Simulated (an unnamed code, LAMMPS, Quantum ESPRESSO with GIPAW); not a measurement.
# NMR parameters of a model of aluminosilicate glass, Si5Al4Li14O23

Which local units give which NMR lines? A small periodic model is made and every site computed. The system is an aluminosilicate glass of 46 atoms, Si5Al4Li14O23.

## Step 1: A classical quench

A glass has no crystal structure to start from, so one is made by melting and cooling.

5 SiO2, 2 Al2O3 and 7 Li2O are placed at random in a cube, melted at 4000 K and cooled at 20 K/ps under a pair potential with partial charges, then annealed from 600 K and put through a short minimisation. The parameters are a working set for making starting structures, not a validated force field for this composition.

glass.data

```
glass

46 atoms
4 atom types

0 7.8784 xlo xhi
0 7.8784 ylo yhi
0 7.8784 zlo zhi

Masses

1 28.085 # Si
2 26.982 # Al
3 6.940 # Li
4 15.999 # O

Atoms # charge

1 1 2.4000 0.7673 2.0054 3.2807
2 1 2.4000 3.3345 2.0823 2.0785
3 1 2.4000 3.2497 1.2129 4.5943
4 1 2.4000 6.0945 5.1235 3.8821
5 1 2.4000 0.8272 3.8620 4.2587
6 2 1.8000 3.9499 5.9211 4.9872
7 2 1.8000 7.6142 1.6893 6.9035
8 2 1.8000 5.6303 4.2237 7.6918
9 2 1.8000 1.0424 6.8841 4.6666
10 3 0.6000 1.5497 5.4190 1.8349
11 3 0.6000 6.7200 6.1127 7.8199
12 3 0.6000 7.1077 4.2540 6.2258
13 3 0.6000 4.4119 3.3200 3.8953
14 3 0.6000 6.7940 2.4369 3.2046
15 3 0.6000 6.8327 0.3616 5.7836
16 3 0.6000 0.9299 5.9967 6.9525
17 3 0.6000 3.2001 3.3387 5.8787
18 3 0.6000 5.3420 2.2724 6.4885
19 3 0.6000 7.5583 1.2632 1.0568
20 3 0.6000 3.1756 1.1824 6.6697
21 3 0.6000 5.0666 6.5154 1.8796
22 3 0.6000 3.3846 4.8313 1.4990
23 3 0.6000 5.3055 7.8393 0.5239
24 4 -1.2000 1.8889 7.7976 2.6336
[... 19 lines left out ...]
44 4 -1.2000 1.9667 7.8640 6.0645
45 4 -1.2000 2.8497 6.0585 3.3431
46 4 -1.2000 5.3673 1.7141 4.4355
```

in.glass

```
units metal
atom_style charge
boundary p p p
read_data glass.data
pair_style hybrid/overlay coul/dsf 0.25 8.0 pedone 5.5
pair_coeff * * coul/dsf
pair_coeff 1 1 pedone 0 1 1 20 # Si-Si
pair_coeff 1 2 pedone 0 1 1 20 # Si-Al
pair_coeff 1 3 pedone 0 1 1 20 # Si-Li
pair_coeff 1 4 pedone 0.340554 2.0067 2.1 1 # Si-O
pair_coeff 2 2 pedone 0 1 1 20 # Al-Al
pair_coeff 2 3 pedone 0 1 1 20 # Al-Li
pair_coeff 2 4 pedone 0.361581 1.900442 2.164818 0.9 # Al-O
pair_coeff 3 3 pedone 0 1 1 20 # Li-Li
pair_coeff 3 4 pedone 0.001114 3.429506 2.68136 1 # Li-O
pair_coeff 4 4 pedone 0.042395 1.379316 3.618701 22 # O-O
neigh_modify every 1 delay 0 check yes one 4000
minimize 1e-6 1e-6 300 3000
reset_timestep 0
timestep 0.001
velocity all create 4000 4055 mom yes rot yes
thermo_style custom step temp pe press vol density
thermo 5000
fix 1 all nvt temp 4000 4000 0.1
run 20000
unfix 1
timestep 0.002
thermo 7708
dump 1 all custom 18500 quench.dump id type xs ys zs
dump_modify 1 sort id
fix 2 all nvt temp 4000 300 0.1
run 92500
unfix 2
undump 1
thermo 2500
fix 3 all npt temp 600 300 0.1 iso 1.0 1.0 1.0
run 15000
unfix 3
fix 4 all box/relax iso 0.0
minimize 1e-10 1e-8 2000 20000
write_dump all custom final.dump id type xs ys zs modify sort id
```

The run is started by

```console
> lmp -in in.glass -log none -nocite
```

Numbers of over 12 decimals in the logs are rounded to 6 here.

What it wrote:

```text
LAMMPS
  orthogonal box = (0 0 0) to (7.8784 7.8784 7.8784)
  46 atoms
   Step          Temp          E_pair         E_mol          TotEng         Press
         0   0             -286.96245      0             -286.96245      170337.07
        75   0             -484.69556      0             -484.69556      1288.6979
75 steps with 46 atoms
Minimization stats:
  Stopping criterion = energy tolerance
  Energy initial, next-to-last, final =
     -286.962449260753  -484.695447231542  -484.695562045682
   Step          Temp          PotEng         Press          Volume        Density
         0   4000          -484.69556      52109.576      489.00588      2.4228296
      5000   4392.9487     -455.7544       101493.08      489.00588      2.4228296
     10000   4057.1997     -465.84092      104414.27      489.00588      2.4228296
     15000   3490.1963     -458.70925      120959.85      489.00588      2.4228296
     20000   3575.4112     -462.28148      91470.629      489.00588      2.4228296
20000 steps with 46 atoms
   Step          Temp          PotEng         Press          Volume        Density
     20000   3575.4112     -462.28148      91470.629      489.00588      2.4228296
     23124   4185.1528     -467.94722      96288.827      489.00588      2.4228296
     30832   2981.362      -461.28266      126305.6       489.00588      2.4228296
     38540   3013.8272     -465.49153      98668.086      489.00588      2.4228296
     46248   3342.1406     -467.96417      80682.989      489.00588      2.4228296
     53956   2779.0868     -472.85495      69031.156      489.00588      2.4228296
     61664   2094.6953     -477.58075      35651.874      489.00588      2.4228296
     69372   1530.5605     -475.44739      37253.487      489.00588      2.4228296
     77080   1696.9942     -477.86869      16428.502      489.00588      2.4228296
     84788   1419.6476     -482.38609      1805.265       489.00588      2.4228296
     92496   1140.2857     -485.01648      13480.084      489.00588      2.4228296
    100204   683.74922     -485.46043     -16229.813      489.00588      2.4228296
    107912   471.38501     -489.63075     -19688.016      489.00588      2.4228296
    112500   293.84608     -490.46449     -25641.356      489.00588      2.4228296
92500 steps with 46 atoms
   Step          Temp          PotEng         Press          Volume        Density
    112500   293.84608     -490.46449     -25641.356      489.00588      2.4228296
    115000   492.74221     -489.47234     -15688.226      484.29415      2.4464015
    117500   426.29051     -489.84925      26365.654      476.41422      2.4868651
    120000   408.65508     -490.27801     -1405.939       478.2923       2.4771001
    122500   419.58105     -490.0179      -3927.7382      483.95113      2.4481355
    125000   428.10041     -490.79138     -17927.106      481.81495      2.4589895
    127500   272.38725     -490.66669     -9280.8965      479.95315      2.4685283
15000 steps with 46 atoms
WARNING: Energy due to 1 extra global DOFs will be included in minimizer energies
   Step          Temp          PotEng         Press          Volume        Density
    127500   272.38725     -490.66669     -9280.8965      479.95315      2.4685283
    127557   272.38725     -491.58772      3780.0256      474.94466      2.4945599
57 steps with 46 atoms
Minimization stats:
  Stopping criterion = energy tolerance
  Energy initial, next-to-last, final =
     -490.666691509491  -491.587718210353  -491.587718243627
```

## Step 2: Relaxing the model

Shieldings move by ppm for hundredths of an ångström, so the atoms must first be relaxed by DFT. Cell and atoms are free.

This step: DFT, PBE, plane waves, PAW, scalar-relativistic, relaxation; PAW set soft_1 (unnamed code).

input.yaml

```yaml
crystal:
  lattice:
    - [7.8021507147, 0.0, 0.0]
    - [0.0, 7.8021507147, 0.0]
    - [0.0, 0.0, 7.8021507147]
  atoms:
    - { symbol: Si, position: [0.862432, 0.09201, 0.43542] }
    - { symbol: Si, position: [0.701193, 0.916935, 0.922728] }
    - { symbol: Si, position: [0.918239, 0.655129, 0.692285] }
    - { symbol: Si, position: [0.161523, 0.703561, 0.109758] }
    - { symbol: Si, position: [0.586929, 0.496795, 0.519632] }
    - { symbol: Al, position: [0.179006, 0.876109, 0.461969] }
    - { symbol: Al, position: [0.099499, 0.319408, 0.653707] }
    - { symbol: Al, position: [0.624993, 0.299668, 0.168516] }
    - { symbol: Al, position: [0.428763, 0.141561, 0.66988] }
    - { symbol: Li, position: [0.747662, 0.262601, 0.779999] }
    - { symbol: Li, position: [0.288213, 0.673331, 0.778739] }
    - { symbol: Li, position: [0.047486, 0.016714, 0.813928] }
    - { symbol: Li, position: [0.307877, 0.510774, 0.31353] }
    - { symbol: Li, position: [0.949054, 0.461503, 0.353901] }
    - { symbol: Li, position: [0.358228, 0.01642, 0.996353] }
    - { symbol: Li, position: [0.892359, 0.462477, 0.993498] }
    - { symbol: Li, position: [0.772551, 0.759034, 0.253897] }
    - { symbol: Li, position: [0.280378, 0.185081, 0.353919] }
    - { symbol: Li, position: [0.523877, 0.600559, 0.095366] }
    - { symbol: Li, position: [0.521722, 0.937341, 0.29325] }
    - { symbol: Li, position: [0.397812, 0.379421, 0.910628] }
    - { symbol: Li, position: [0.54291, 0.859817, 0.604381] }
    - { symbol: Li, position: [0.040779, 0.045246, 0.107536] }
    - { symbol: O, position: [0.255636, 0.217031, 0.778667] }
    - { symbol: O, position: [0.554679, 0.307047, 0.603963] }
    - { symbol: O, position: [0.798427, 0.243527, 0.311698] }
    - { symbol: O, position: [0.45272, 0.168636, 0.167354] }
    - { symbol: O, position: [0.555117, 0.473667, 0.319289] }
    - { symbol: O, position: [0.031435, 0.009228, 0.351938] }
    - { symbol: O, position: [0.658582, 0.39818, 0.974022] }
    - { symbol: O, position: [0.341736, 0.00369, 0.521658] }
    - { symbol: O, position: [0.013366, 0.490513, 0.771742] }
    - { symbol: O, position: [0.609985, 0.828771, 0.079704] }
    - { symbol: O, position: [0.171907, 0.372474, 0.459199] }
    - { symbol: O, position: [0.062562, 0.773772, 0.613505] }
    - { symbol: O, position: [0.788394, 0.557669, 0.555177] }
    - { symbol: O, position: [0.831965, 0.059733, 0.986322] }
    - { symbol: O, position: [0.465771, 0.628967, 0.608521] }
    - { symbol: O, position: [0.970908, 0.638171, 0.151444] }
    - { symbol: O, position: [0.160817, 0.861557, 0.979705] }
    - { symbol: O, position: [0.729046, 0.943924, 0.454531] }
    - { symbol: O, position: [0.932609, 0.16804, 0.623239] }
    - { symbol: O, position: [0.244631, 0.752531, 0.293062] }
    - { symbol: O, position: [0.287079, 0.560574, 0.036522] }
    - { symbol: O, position: [0.549376, 0.008175, 0.807425] }
    - { symbol: O, position: [0.803926, 0.779504, 0.80658] }
  symmetry: { detect: false }
kpoints:
  mp_grid: { grid: [2, 2, 2] }
scf:
  occupations: { method: fermi_dirac, width: 0.05 }
hamiltonian:
  xc: pbe
  pseudopotentials: { kind: paw, paw: { folder: soft_1 } }
output:
  forces: true
  stress: true
relax:
  f_tol: 0.04
  max_steps: 160
  escape_saddle: false
  cell: { stress_tol: 0.4, fix: [] }
```

The run is started by

```console
> dft run input.yaml --threads 4 --pin off --max-ram 14336MiB --backend cpu --events-out ev --progress --plain --runs-dir out
```

What it wrote:

```text
Engine: dft, aarch64-unknown-linux-gnu
Pseudopotentials: kind: paw
Pseudopotential: Si, paw, valence charge 4, recommended cutoff 420 eV (normal), soft_1/Si.paw
Pseudopotential: Al, paw, valence charge 3, recommended cutoff 420 eV (normal), soft_1/Al.paw
Pseudopotential: Li, paw, valence charge 3, recommended cutoff 420 eV (normal), soft_1/Li.paw
Pseudopotential: O, paw, valence charge 6, recommended cutoff 420 eV (normal), soft_1/O.paw
Functional definition: PBE
  parameter kappa = 0.804
  parameter beta = 0.066725
  exchange = pbe_x(kappa = kappa, mu = beta*pi^2/3)
  correlation = pbe_c(beta = beta)
Crystal: 46 atoms, lattice volume = 474.945 Å³
Basis set: ecut = 420 eV, 9171 PW (Γ), exchange–correlation on 108×108×108 points (8 copies of the dense FFT grid, shifted against one another)
Bands: 152, of which v1, the nominal top of the filled ones, is band 106 counted from 1 (105 counted from 0)
Symmetry: 1 space group operations
k-points: 8
Non-local potential: Si, projectors of the file, l = 0: 2, l = 1: 2, l = 2: 1
Non-local potential: Al, projectors of the file, l = 0: 2, l = 1: 2, l = 2: 1
Non-local potential: Li, projectors of the file, l = 0: 3, l = 1: 2, l = 2: 1
Non-local potential: O, projectors of the file, l = 0: 2, l = 1: 2, l = 2: 1
PAW form: soft (Blöchl's): semilocal exchange-correlation on the pseudo side does not see the compensation charge
PAW one-centre angular grid: Si, 110 points (default); XC on 64 Gauss nodes
PAW one-centre angular grid: Al, 110 points (default); XC on 64 Gauss nodes
PAW one-centre angular grid: Li, 110 points (default); XC on 96 Gauss nodes
PAW one-centre angular grid: O, 110 points (default); XC on 64 Gauss nodes
Initial density: superposition of atomic densities (chi_scale 0.1, normalization cell, long waves kept (reshape's long-wave potential 0.44 eV rms))
Initial wavefunctions: pseudopotential atomic-orbital guess
Functional: x = pbe(κ = 0.804, μ = 0.219515), c = pbe(β = 0.066725)
SCF iter   1: F=—  HF=-21317.666304 eV  |F-HF|=—  |Δ(HF+E_count)|=         —  Δρ=1.08e-1  dr2=6.00e1  ethr=3.10e-3  ⟨swp⟩=6.0  Hψ=5366  notcnv=0  defer=149
preconditioner: auto → Resta (q_TF=auto, 2.385 Å⁻¹)  ε∞=3.0  [insulator: Δε(μ)=4.424 eV  Ē_g=16.505 eV  σ=0.050 eV  W_gap=1.00  n_scr=92 (ndim 8)  ℏωp=23.1 eV  f_vac=0.000  D(μ)=0.00/eV (n_scr^D=0)  ε∞_Penn≈3.0]
SCF iter   2: F=—  HF=-21302.642324 eV  |F-HF|=—  |Δ(HF+E_count)|=    1.50e1  Δρ=4.29e-2  dr2=6.96e0  ethr=3.10e-3  ⟨swp⟩=3.0  Hψ=2231  notcnv=0  defer=320
SCF iter   3: F=—  HF=-21301.476442 eV  |F-HF|=—  |Δ(HF+E_count)|=    1.17e0  Δρ=2.02e-2  dr2=2.14e0  ethr=3.10e-3  ⟨swp⟩=2.0  Hψ=1443  notcnv=0  defer=325
SCF iter   4: F=—  HF=-21301.183163 eV  |F-HF|=—  |Δ(HF+E_count)|=   2.93e-1  Δρ=3.02e-3  dr2=6.56e-2  ethr=1.01e-3  ⟨swp⟩=4.0  Hψ=1590  notcnv=0  defer=321
SCF iter   5: F=—  HF=-21301.195796 eV  |F-HF|=—  |Δ(HF+E_count)|=   1.26e-2  Δρ=1.18e-3  dr2=8.36e-3  ethr=3.09e-5  ⟨swp⟩=2.6  Hψ=2017  notcnv=0  defer=321
SCF iter   6: F=—  HF=-21301.198928 eV  |F-HF|=—  |Δ(HF+E_count)|=   3.13e-3  Δρ=2.32e-4  dr2=3.73e-4  ethr=3.94e-6  ⟨swp⟩=2.0  Hψ=1493  notcnv=0  defer=321
SCF iter   7: F=—  HF=-21301.199228 eV  |F-HF|=—  |Δ(HF+E_count)|=   3.00e-4  Δρ=8.50e-5  dr2=3.81e-5  ethr=1.76e-7  ⟨swp⟩=2.0  Hψ=1586  notcnv=0  defer=321
SCF iter   8: F=—  HF=-21301.199912 eV  |F-HF|=—  |Δ(HF+E_count)|=   6.84e-4  Δρ=3.22e-5  dr2=4.26e-6  ethr=1.80e-8  ⟨swp⟩=2.0  Hψ=1881  notcnv=0  defer=321
SCF iter   9: F=—  HF=-21301.199916 eV  |F-HF|=—  |Δ(HF+E_count)|=   3.48e-6  Δρ=7.77e-6  dr2=3.52e-7  ethr=2.01e-9  ⟨swp⟩=2.0  Hψ=1719  notcnv=0  defer=321
SCF iter  10: F=-21301.199916 eV  HF=-21301.199916 eV  |F-HF|=3.44e-8  |Δ(HF+E_count)|=   6.04e-7  Δρ=2.58e-6  dr2=3.77e-8  ethr=4.72e-11  ⟨swp⟩=5.0  Hψ=3755  notcnv=0
SCF 1 converged in 10 iterations: F = -21301.199916 eV  dr2 = 3.77e-8
[...]
E_ewald      = -8660.992157
  E_smearing   = -0.000000  (= −TS)
  E_closure    = 0.000000  (closes the sum)
  Σ components = -21304.714713   (vs F -21304.714713, Δ=0.00e0)
--- Forces (eV/Å), atoms counted from 1 ---
  atom   1  Si     0.01212403     0.00632586     0.02156199
  atom   2  Si    -0.00016386     0.01251192     0.01893918
  atom   3  Si     0.00947470    -0.01019741    -0.00712192
  atom   4  Si    -0.00485082     0.00213908     0.00519733
  atom   5  Si    -0.03116404     0.01229023    -0.01371677
  atom   6  Al    -0.00379628     0.00041357    -0.00045851
  atom   7  Al    -0.01665695     0.00179145    -0.00593957
  atom   8  Al    -0.01960696     0.02232998    -0.00426470
  atom   9  Al    -0.00313782    -0.00863834    -0.01238844
  atom  10  Li     0.01212459     0.00172268     0.00830796
  atom  11  Li     0.00572637    -0.00068168    -0.01277186
  atom  12  Li    -0.00450560     0.00745688    -0.00289569
  atom  13  Li     0.00929835    -0.00242048     0.00476015
  atom  14  Li     0.00026265    -0.00421947     0.00332551
[...]
atom  42  O     -0.00003060    -0.00559230    -0.01811998
  atom  43  O      0.00853371    -0.00843382    -0.00540501
  atom  44  O      0.00049979    -0.00318950    -0.00054807
  atom  45  O     -0.00375414     0.00218017     0.00045783
  atom  46  O      0.00749283    -0.00831708     0.00149516
  max |Σ_I F_I| component: 1.95e-5 eV/Å
--- Stress (GPa, compression-positive) ---
        0.049640      -0.046963       0.050612
       -0.046966       0.160438       0.015770
        0.050588       0.015760       0.229154
  P = ⅓ Tr σ = 0.1464 GPa (1.464 kbar)
--- Relaxed structure (11 steps of the walk, 9 accepted, 1 SCFs on fresh bases) ---
  F+E_penalty+E_count = -21304.71471266 eV   max|allowed force component| = 3.116e-2 eV/Å   (the final SCF, on the basis selected at the relaxed cell)
  cell:  # Å, volume = 487.0723 Å³
    - [7.726436, -0.082734, 0.077467]
    - [-0.082734, 7.891303, 0.031113]
    - [0.077467, 0.031113, 7.990307]
  atoms:
    - { symbol: Si, position: [0.865542, 0.092412, 0.427843] }
    - { symbol: Si, position: [0.703756, 0.913004, 0.917810] }
    - { symbol: Si, position: [0.913732, 0.651935, 0.670467] }
    - { symbol: Si, position: [0.169025, 0.702884, 0.105512] }
    - { symbol: Si, position: [0.587838, 0.488808, 0.531033] }
    - { symbol: Al, position: [0.186717, 0.885416, 0.440871] }
    - { symbol: Al, position: [0.090620, 0.315553, 0.650894] }
    - { symbol: Al, position: [0.615385, 0.302148, 0.192196] }
    - { symbol: Al, position: [0.430235, 0.138878, 0.675727] }
    - { symbol: Li, position: [0.746898, 0.261028, 0.830825] }
    - { symbol: Li, position: [0.290105, 0.653023, 0.784760] }
    - { symbol: Li, position: [0.047475, -0.00957842, 0.800794] }
    - { symbol: Li, position: [0.313110, 0.554390, 0.402465] }
    - { symbol: Li, position: [0.963293, 0.450203, 0.329841] }
    - { symbol: Li, position: [0.382041, -0.011224, 1.011947] }
    - { symbol: Li, position: [0.854576, 0.537211, 0.985254] }
    - { symbol: Li, position: [0.787742, 0.761000, 0.266071] }
    - { symbol: Li, position: [0.268497, 0.207536, 0.336195] }
    - { symbol: Li, position: [0.521910, 0.603906, 0.078431] }
    - { symbol: Li, position: [0.522543, 0.961763, 0.285324] }
    - { symbol: Li, position: [0.361992, 0.340845, 0.974156] }
    - { symbol: Li, position: [0.565516, 0.844297, 0.592794] }
    - { symbol: Li, position: [0.018536, 0.030607, 0.099223] }
    - { symbol: O, position: [0.245939, 0.217419, 0.782481] }
    - { symbol: O, position: [0.582109, 0.306047, 0.630512] }
    - { symbol: O, position: [0.806473, 0.246988, 0.303400] }
    - { symbol: O, position: [0.437262, 0.162269, 0.166616] }
    - { symbol: O, position: [0.539873, 0.468185, 0.332576] }
    - { symbol: O, position: [0.047533, 0.023978, 0.334139] }
    - { symbol: O, position: [0.652233, 0.408425, 1.003065] }
    - { symbol: O, position: [0.360832, 0.011097, 0.509382] }
    - { symbol: O, position: [-0.011519, 0.485693, 0.768267] }
    - { symbol: O, position: [0.619611, 0.826956, 0.086101] }
    - { symbol: O, position: [0.159489, 0.383888, 0.454434] }
    - { symbol: O, position: [0.074366, 0.775811, 0.607296] }
    - { symbol: O, position: [0.791489, 0.574886, 0.519768] }
    - { symbol: O, position: [0.848078, 0.059194, 0.944421] }
[...]
- { symbol: O, position: [0.927122, 0.154664, 0.615433] }
    - { symbol: O, position: [0.272348, 0.756495, 0.282890] }
    - { symbol: O, position: [0.289164, 0.564008, 0.010888] }
    - { symbol: O, position: [0.542125, -0.010435, 0.804410] }
    - { symbol: O, position: [0.790048, 0.754601, 0.802740] }
[key lines of the parts left out:]
SCF converged after 5 iterations
Free energy (F): -21304.714713 eV
Fermi energy:    5.654122 eV
```

Elapsed: 1.7 min, on 4 threads of Arm Neoverse V2, shared host; peak memory 1.9 GiB; 6.5 min of CPU time.

Step by step:

```tsv
step	energy less that of the first step (eV)	largest force component (eV/Å)	pressure (GPa)	volume (Å³)
1	0.0000	2.4360	7.58	474.94
2	-1.9268	1.2042	3.93	480.32
3	-2.9093	0.7316	-0.42	487.30
4	-3.1814	0.3123	-0.35	487.77
5	-3.3480	0.2623	-0.10	486.81
6	-3.4250	0.2942	-0.08	487.11
7	-3.4121	0.6632	0.01	488.00
8	-3.4668	0.1050	0.03	486.82
9	-3.4722	0.1102	-0.03	486.98
10	-3.4707	0.0629	0.03	486.59
11	-3.4728	0.0308	0.00	487.07
12*	-3.5148	0.0312	0.15	487.07
```

Relaxation steps marked * repeat the geometry before them on a plane-wave basis chosen anew for their cell, so energy and pressure can jump there. Relaxation steps 7, 10 were tried and not accepted.

```tsv
cell as run	before	after	change
a (Å)	7.802	7.727	-1.0 %
b (Å)	7.802	7.892	+1.1 %
c (Å)	7.802	7.991	+2.4 %
α (°)	90.00	89.56	-0.5 %
β (°)	90.00	88.87	-1.3 %
γ (°)	90.00	91.21	+1.3 %
volume (Å³/atom)	10.32	10.59	+2.6 %
```

The atoms that moved most (Å, as changes of fractional coordinates times the final cell):

```tsv
atom	dx	dy	dz	length
Li13	0.044	0.347	0.712	0.793
Li16	-0.299	0.593	-0.066	0.667
Li21	-0.269	-0.299	0.504	0.645
Li10	-0.002	-0.011	0.406	0.406
O37	0.121	-0.007	-0.334	0.355
Li15	0.187	-0.220	0.126	0.315
O36	0.020	0.135	-0.282	0.313
O25	0.214	-0.009	0.214	0.303
```

[end of part 1 of 3]

[Banner, clock, file and message-heading lines were taken out of the pw.x and gipaw.x logs.]

[Logs are printed without paths, hosts, clocks, repeated set-up lines and the standing remarks that a program may print on its own settings, such as how far it seeks lower states.]

[Hosts, paths, dates, database ids (printed as entryN), source tags and the programs' standing remarks are cut or masked in the printed files.]

[Where a shifted k mesh is named, it is that of the shielding runs; field gradients and relaxations by the unnamed code can have run on the unshifted mesh.]

[This study's Quantum ESPRESSO runs used a patched development version (8.0dev).]
